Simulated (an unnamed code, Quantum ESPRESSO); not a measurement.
System: Na3TeCl, space group Pm-3m.

It takes space group Pm-3m (No. 221, cubic). Conventional cell: a = 5.630 Å, b = 5.630 Å, c = 5.630 Å, α = 90.00°, β = 90.00°, γ = 90.00°. Cl has 12 Na at 3.98 Å nearest. Te has 6 Na at 2.82 Å nearest. Na has 2 Te at 2.82 Å nearest. Farther neighbours and most contacts between anions are not listed.

```xyz
5
Lattice="5.6303 0.0000 0.0000 0.0000 5.6303 0.0000 0.0000 0.0000 5.6303" Properties=species:S:1:pos:R:3 pbc="T T T"
Cl    0.0000    0.0000    0.0000
Te    2.8152    2.8152    2.8152
Na    2.8152    2.8152    0.0000
Na    2.8152    0.0000    2.8152
Na    0.0000    2.8152    2.8152
```

Level of theory: DFT LDA, scalar-relativistic, plane waves, PseudoDojo norm-conserving pseudopotentials, in Quantum ESPRESSO 8.0 development, patched. Run with cutoff 88 Ry, 4×4×4 k-mesh, fixed occupations, response threshold 1.00e-18, field response on, Raman on, q point (0, 0, 0).

The structure was built from a prototype and need not be the compound's stable phase.

Question: Give the Born charge (rows field, columns displacement), before the sum rule at this level of theory.

Neutrality makes the Born charges add up to zero, which they do to 0.02 e. Symmetry leaves 3 kinds of site among the 5 atoms, and equivalent atoms share their principal values. Mean Born charge (rows field, columns displacement), before the sum rule: Cl1 -1.46, Te2 -1.45, Na3 0.97 e.

Born charge (rows field, columns displacement), before the sum rule (e), principal values of the symmetric part by kind of site:

| atom | atoms with these values | low | middle | high | mean |
| --- | --- | --- | --- | --- | --- |
| Cl1 | 1 | -1.46 | -1.46 | -1.46 | -1.46 |
| Te2 | 1 | -1.45 | -1.45 | -1.45 | -1.45 |
| Na3 | 3 | 0.81 | 0.81 | 1.27 | 0.97 |

In full for Na3:

```
0.81 0.00 0.00
0.00 0.81 0.00
0.00 0.00 1.27
```

Wall times in the study that this comes from, which may hold more runs than are used here (LDA, Na3TeCl, 5 atoms, k-mesh 4×4×4, cutoff 88 Ry), all on 4 MPI ranks of Intel Xeon Platinum 8375C at 2.90GHz (Ice Lake), shared host:

| program | run | wall time |
| --- | --- | --- |
| Quantum ESPRESSO's pw.x | SCF | 21 s |
| Quantum ESPRESSO's ph.x | phonons by linear response | 32 min |

Each time is that of one step. Some steps read the files of earlier runs, which need not all be listed here.

[Host names and launcher messages were left out of these logs when they were recorded.]

[Logs are printed without paths, hosts, clocks, repeated set-up lines and the standing remarks that a program may print on its own settings, such as how far it seeks lower states.]

[Hosts, paths, dates, database ids (printed as entryN), source tags and the programs' standing remarks are cut or masked in the printed files.]
